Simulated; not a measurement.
# Simulated STM of Al(321), part 3 of 3

Wanted: filled- and empty-state images of Al(321).

Plane-wave DFT, r2SCAN, built-in PAW (the session's first sound run).

So far, work function, upper face (eV): step 2 (relaxation) 4.27.

## (3) Images and spectra (continued)

Level of this step: plane-wave DFT, r2SCAN, built-in PAW; Tersoff-Hamann images.

Band density in the cb plane at fractional x = 0.125, with atoms of Al within 0.2 Å of it.

Ten steps, logarithmic in the rise over the least value, from '0' (0.000 Å⁻³) to '9' (0.089 Å⁻³), each cell a mean:
```
00124578876689998888898889998667998653100000
00123578876688888888998889998667998653100000
00123568888888888888888888888889998643100000
00123467899988888888877888888999987542100000
00123456788888888888877788888888876532100000
01123456678888888888877888887777765321000000
01234566678888888888888888887766543211000000
12345677778887888888888888888765543210000000
12457788888888888887678888888876432110000000
23567899888898888886568988899886532100000000
23578999888888888997668988888987542110000000
23578999888888888898789988888887543210000000
23567899888877788888888888888887643210000000
12457788888877788887888888888887654321000000
12346678888888888877788888988888765431000000
01235678899888888877888889998888876532100000
01234578987788888878888789998778997642100000
```
Columns run along c (16.0 Å, from fractional 0.23 to 0.85 of the cell), rows up along b (6.4 Å). Atoms in or near the plane, at fractional coordinates: Al at (0.37, 0.93), Al at (0.52, 0.42), Al at (0.66, 0.92).

By hand: a state at energy E under a flat barrier decays with κ = 0.512 √(barrier in eV) Å⁻¹. For the window at +0.3 V the mean barrier is 4.28 − (+0.15) = 4.13 eV, so κ = 1.04 Å⁻¹ for states at the zone centre; the fit gives 1.15 Å⁻¹. It is larger, as for states with momentum along the surface, which decay faster.

Over the biases and setpoints the corrugation runs from 0.75 to 1.5 Å.

## (4) A changed input

A run with a changed input: it repeats the earlier run that gave the images with kpoints.mp_grid.grid from [12, 10, 1] to [3, 3, 1]; its output block differs too.

File input.yaml:

```yaml
crystal:
  lattice:
    - [4.96021673, 0.0, 0.0]
    - [-1.65340558, 6.18647719, 0.0]
    - [0.0, 0.0, 25.659264238]
  atoms:
    - { symbol: Al, position: [0.28571429, 0.35714286, 0.3312643699] }
    - { symbol: Al, position: [0.71428571, 0.14285714, 0.3523563237] }
    - { symbol: Al, position: [0.14285714, 0.92857143, 0.3734482774] }
    - { symbol: Al, position: [0.57142857, 0.71428571, 0.3945402312] }
    - { symbol: Al, position: [0.0, 0.5, 0.415632185] }
    - { symbol: Al, position: [0.4245601444, 0.2849001564, 0.4346787701] }
    - { symbol: Al, position: [0.8522745052, 0.0658953334, 0.4561348444] }
    - { symbol: Al, position: [0.280592609, 0.8510069705, 0.4773366413] }
    - { symbol: Al, position: [0.7057707879, 0.6326339058, 0.4982601411] }
    - { symbol: Al, position: [0.1321460152, 0.4189933611, 0.517223723] }
    - { symbol: Al, position: [0.5624947215, 0.2027451722, 0.5372067942] }
    - { symbol: Al, position: [-0.0131697084, -0.0174029102, 0.5577310938] }
    - { symbol: Al, position: [0.4137929471, 0.7635058184, 0.581506312] }
    - { symbol: Al, position: [0.8414956825, 0.5539590941, 0.6045140127] }
    - { symbol: Al, position: [0.2693466826, 0.3394799944, 0.6183284618] }
    - { symbol: Al, position: [0.6926746956, 0.118387506, 0.6399812878] }
    - { symbol: Al, position: [0.1248828162, 0.9239021127, 0.6584392633] }
kpoints:
  mp_grid: { grid: [3, 3, 1] }
hamiltonian:
  xc: r2scan
scf:
  occupations: { method: fermi_dirac, width: 0.05 }
  convergence: { dr2_threshold: 1.0e-09 }
  n_extra_bands: 33
efield:
  axis: 3
  dipole_correction: true
  ramp_position: 0.97
  ramp_width: 0.06
output:
  band_densities: [{ e_range: [-1.0, 0] }, { e_range: [0, 1.0] }]
  write_potential: true
  write_density: true
  volumetric_format: npy
```

Command:

```console
$ dft run input.yaml --threads 2 --pin off --max-ram 3072MiB --backend cpu --events-out ev --progress --plain --runs-dir out
```

Numbers of over 12 decimals in the logs are rounded to 6 here.

Log:

```text
[...]
Crystal: 17 atoms, lattice volume = 787.387 Å³
Basis set: ecut = 500 eV, 19955 PW (Γ), exchange–correlation on 160×192×768 points (64 copies of the dense FFT grid, shifted against one another)
Bands: 59, of which v1, the nominal top of the filled ones, is band 26 counted from 1 (25 counted from 0)
Symmetry: 1 space group operations
[...]
k-points: 5 of 9 (time reversal used)
[...]
SCF iter   1: F=—  HF=-9182.323477 eV  |F-HF|=—  |Δ(HF+E_count)|=         —  Δρ=2.66e-3  dr2=1.54e-1  dr2_τ=6.31e-2  ethr=1.77e-3  p=-0.002 e·Å  D=-4.96e-4 V/Å  ΔV_dip=0.01 eV  dr2_dipole=2.40e-3  V_vac-E_F(+/−)=4.02/4.01 eV  ⟨swp⟩=7.6  Hψ=1570  notcnv=0  defer=85
[...]
SCF iter   9: F=-9182.412633 eV  HF=-9182.412633 eV  |F-HF|=9.82e-11  |Δ(HF+E_count)|=   2.40e-9  Δρ=1.06e-7  dr2=1.65e-10  dr2_τ=7.38e-13  ethr=1.96e-12  p=0.004 e·Å  D=8.54e-4 V/Å  ΔV_dip=-0.02 eV  dr2_dipole=2.41e-12  V_vac-E_F(+/−)=4.27/4.30 eV  ⟨swp⟩=25.4  Hψ=2288  notcnv=0
SCF 1 converged in 9 iterations: F = -9182.412633 eV  dr2 = 1.65e-10
[...]
SCF converged after 9 iterations
Free energy (F): -9182.412633 eV
[...]
Internal energy: -9182.355727 eV  (E = F + TS)
E sigma→0 (E₀):  -9182.384180 eV
Entropy (-TS):   -0.056906 eV (-3.347 meV/atom)
Fermi energy:    0.129775 eV
Dipole field:    D = 0.000852 V/Å  (p = 0.003709 e·Å, saw-weighted, corrected)
Work function:   Φ+ = 4.2747 eV   Φ− = 4.2966 eV
[...]
--- Band table (eV; the first three rows and the last of 5) ---
  k-point 0: bands = [... 22 lower, -1.0814, -0.8627, -0.3130, -0.0264, 0.5063, 0.8956, 1.0059, 1.1176, ... 29 higher]
  k-point 1: bands = [... 22 lower, -1.0169, -0.6551, -0.4822, -0.2426, 0.0074, 0.1042, 0.7288, 0.7642, ... 29 higher]
  k-point 2: bands = [... 22 lower, -0.6370, -0.4881, 0.0082, 0.3116, 0.5139, 0.7826, 1.1786, 1.5027, ... 29 higher]
  k-point 4: bands = [... 22 lower, -0.1475, -0.1001, 0.2345, 0.7105, 0.8922, 1.0349, 1.1474, 1.5578, ... 29 higher]
--- Band densities, each state counted as filled ---
  window                                       electrons  max residual (eV)  cut levels
  e_range: [-1, 0]                              7.777778             6.4e-6           0
  e_range: [0, 1]                               7.555556             3.2e-4           0
```

Wall time 19 s (2 threads of AMD EPYC 9R45, shared host); peak memory 2.1 GiB.

```csv
quantity,this run,earlier run,difference
"work function, upper face (eV)",4.275,4.278,-0.0031
dipole along the normal (e·Å),0.003709,0.002657,0.0011
decay constant at -1 V (Å⁻¹),1.212,1.211,0.0015
decay constant at +1 V (Å⁻¹),1.093,1.093,-4.2e-4
"corrugation at +1 V, setpoint from 2.5 Å (Å)",1.396,1.247,0.15
```

What moves beyond 0.01 in its unit (for the dipole 0.5 % and 5e-5 e·Å, for corrugations under 0.1 Å a tenth of their size): dipole along the normal (+0.00105 e·Å) and corrugation at +1 V, setpoint from 2.5 Å (+0.149 Å).

The change shows in the results, which are not taken further.

## (5) The same run with other settings: efield.amplitude = -0.2

Another changed input: it repeats the earlier run that gave the images with efield.amplitude to -0.2; its output block differs too.

input.yaml: that of step 4 with these lines changed.

```diff
@@ -24,3 +24,3 @@
 kpoints:
-  mp_grid: { grid: [3, 3, 1] }
+  mp_grid: { grid: [12, 10, 1] }
 hamiltonian:
@@ -36,2 +36,3 @@
   ramp_width: 0.06
+  amplitude: -0.2
 output:
```

Log:

```text
[...]
Crystal: 17 atoms, lattice volume = 787.387 Å³
Basis set: ecut = 500 eV, 19955 PW (Γ), exchange–correlation on 160×192×768 points (64 copies of the dense FFT grid, shifted against one another)
Bands: 59, of which v1, the nominal top of the filled ones, is band 26 counted from 1 (25 counted from 0)
Symmetry: 1 space group operations
[...]
k-points: 62 of 120 (time reversal used)
[...]
SCF iter   1: F=—  HF=-9183.857710 eV  |F-HF|=—  |Δ(HF+E_count)|=         —  Δρ=8.57e-3  dr2=3.57e1  dr2_τ=6.79e-2  ethr=1.77e-3  p=-0.002 e·Å  D=-4.96e-4 V/Å  ΔV_dip=0.01 eV  dr2_dipole=1.94e1  V_vac-E_F(+/−)=1.63/6.34 eV  ⟨swp⟩=7.3  Hψ=20150  notcnv=0  defer=1075
[...]
SCF iter  10: F=-9182.694398 eV  HF=-9182.694398 eV  |F-HF|=4.37e-11  |Δ(HF+E_count)|=   1.42e-9  Δρ=9.48e-8  dr2=2.06e-10  dr2_τ=7.35e-13  ethr=1.96e-12  p=-0.367 e·Å  D=-8.43e-2 V/Å  ΔV_dip=2.16 eV  dr2_dipole=5.79e-11  V_vac-E_F(+/−)=2.94/5.50 eV  ⟨swp⟩=25.1  Hψ=29183  notcnv=0
SCF 1 converged in 10 iterations: F = -9182.694398 eV  dr2 = 2.06e-10
[...]
SCF converged after 10 iterations
Free energy (F): -9182.694398 eV
[...]
Internal energy: -9182.643761 eV  (E = F + TS)
E sigma→0 (E₀):  -9182.669080 eV
Entropy (-TS):   -0.050637 eV (-2.979 meV/atom)
Fermi energy:    0.128800 eV
Dipole field:    D = -0.084305 V/Å  (p = -0.366843 e·Å, saw-weighted, corrected)
Work function:   not extracted (applied field tilts the vacuum); planar V_es + V_field profile in the machine report
[...]
--- Band table (eV; the first three rows and the last of 62) ---
  k-point 0: bands = [... 22 lower, -1.0600, -0.8396, -0.3008, -0.0097, 0.5383, 0.9224, 1.0322, 1.1454, ... 29 higher]
  k-point 1: bands = [... 22 lower, -1.0257, -0.7885, -0.4365, 0.2493, 0.3871, 0.6825, 0.8149, 1.0342, ... 29 higher]
  k-point 2: bands = [... 22 lower, -1.0522, -0.6332, -0.3220, -0.1399, 0.3594, 0.4066, 0.7377, 0.9674, ... 29 higher]
  k-point 61: bands = [... 22 lower, -0.4060, 0.3014, 0.7312, 0.8624, 1.0305, 1.0873, 1.2613, 1.4419, ... 29 higher]
--- Band densities, each state counted as filled ---
  window                                       electrons  max residual (eV)  cut levels
  e_range: [-1, 0]                              7.283333             8.1e-6           0
  e_range: [0, 1]                               7.316667             4.4e-4           0
```

Run time: 2.2 min. Hardware: 2 threads; peak memory 2.7 GiB; 4.5 min of CPU time.

This step gave:

```yaml
energy_at_zero_smearing: -9182.6691 eV
dipole_along_the_normal: -0.3668 e·Å
decay_constant_at_minus_1_v: 1.130 Å⁻¹
decay_constant_at_plus_1_v: 0.9990 Å⁻¹
```

Tip height over the top atom over a1 and a2. Constant current at the density 7.013e-04 e/Å^3, sample bias +1 V.

Values in Å, 12 rows by 16 columns, each cell a mean:
```
2.91 2.95 2.97 2.97 2.92 2.85 2.76 2.66 2.55 2.48 2.44 2.45 2.52 2.61 2.72 2.82
2.88 2.92 2.93 2.90 2.84 2.75 2.63 2.49 2.33 2.24 2.21 2.26 2.40 2.54 2.68 2.79
2.75 2.78 2.77 2.73 2.64 2.52 2.38 2.20 2.01 1.90 1.90 2.02 2.23 2.41 2.56 2.67
2.52 2.53 2.51 2.45 2.33 2.20 2.05 1.90 1.76 1.71 1.75 1.86 2.05 2.22 2.35 2.45
2.21 2.21 2.18 2.13 2.05 1.97 1.90 1.84 1.80 1.78 1.80 1.85 1.94 2.04 2.12 2.18
2.01 2.01 2.01 2.00 1.99 1.98 1.97 1.95 1.93 1.92 1.92 1.93 1.96 1.98 2.00 2.01
2.04 2.04 2.05 2.06 2.08 2.09 2.08 2.07 2.06 2.06 2.07 2.07 2.08 2.08 2.07 2.05
2.18 2.17 2.17 2.18 2.20 2.20 2.19 2.19 2.20 2.22 2.24 2.26 2.27 2.26 2.24 2.21
2.35 2.34 2.34 2.35 2.36 2.35 2.34 2.34 2.36 2.38 2.41 2.43 2.44 2.43 2.40 2.37
2.53 2.55 2.57 2.58 2.58 2.56 2.54 2.52 2.51 2.53 2.54 2.55 2.56 2.55 2.54 2.53
2.71 2.75 2.78 2.79 2.78 2.75 2.70 2.66 2.62 2.60 2.60 2.60 2.61 2.61 2.63 2.66
2.85 2.90 2.92 2.93 2.90 2.85 2.78 2.71 2.63 2.59 2.57 2.57 2.59 2.63 2.69 2.77
```
Columns: a1 from 0 to 0.95; rows upwards: a2 from 0 to 0.958.

```csv
quantity,this run,earlier run,difference
dipole along the normal (e·Å),-0.3668,0.002657,-0.37
decay constant at -1 V (Å⁻¹),1.130,1.211,-0.081
decay constant at +1 V (Å⁻¹),0.9990,1.093,-0.094
"corrugation at +1 V, setpoint from 2.5 Å (Å)",1.287,1.247,0.040
```

The applied field differs between the two, so the dipoles differ in any case.

Besides the dipole, what moves beyond 0.01 in its unit (for the dipole 0.5 % and 5e-5 e·Å, for corrugations under 0.1 Å a tenth of their size): decay constant at +1 V (-0.0943 Å⁻¹), decay constant at -1 V (-0.0807 Å⁻¹) and corrugation at +1 V, setpoint from 2.5 Å (+0.04 Å).

## (6) Results

| Property | Result |
| --- | --- |
| work function | 4.28 eV |
| filled states, sample bias -0.3 V, setpoint the mean density at 4 Å | corrugation 0.90 Å, highest over Al |
| filled states, sample bias -1 V, setpoint the mean density at 2.5 Å | corrugation 1.5 Å, highest over Al |
| filled states, sample bias -1 V, setpoint the mean density at 4 Å | corrugation 0.90 Å, highest over Al |
| filled states, sample bias -2 V, setpoint the mean density at 2.5 Å | corrugation 1.4 Å, highest over Al |
| filled states, sample bias -2 V, setpoint the mean density at 4 Å | corrugation 0.92 Å, highest over Al |
| empty states, sample bias +0.3 V, setpoint the mean density at 2.5 Å | corrugation 1.4 Å, highest over Al |
| empty states, sample bias +0.3 V, setpoint the mean density at 4 Å | corrugation 0.79 Å, highest over Al |
| empty states, sample bias +1 V, setpoint the mean density at 2.5 Å | corrugation 1.2 Å, highest over Al |
| empty states, sample bias +1 V, setpoint the mean density at 4 Å | corrugation 0.75 Å, highest over Al |
| empty states, sample bias +2 V, setpoint the mean density at 2.5 Å | corrugation 1.2 Å, highest over Al |
| empty states, sample bias +2 V, setpoint the mean density at 4 Å | corrugation 0.78 Å, highest over Al |

The bright spots lie over Al in the filled states and over Al in the empty states, with corrugations from 0.75 to 1.5 Å. Between 3 and 5 Å the density falls as exp(−2κz) with κ from 0.99 to 1.24 Å⁻¹, so the current drops by a factor of 7.2 to 12 per ångström. On this stepped face the corrugation is mostly the profile of the step. The Tersoff-Hamann model takes an s-wave tip and leaves out forces between tip and sample. Images nearer than 3 Å are at the edge of what it can describe. The in-plane cell was held at the value typed in, not relaxed.

[Logs are printed without paths, hosts, clocks, repeated set-up lines and the standing remarks that a program may print on its own settings, such as how far it seeks lower states.]

[Hosts, paths, dates, database ids (printed as entryN), source tags and the programs' standing remarks are cut or masked in the printed files.]
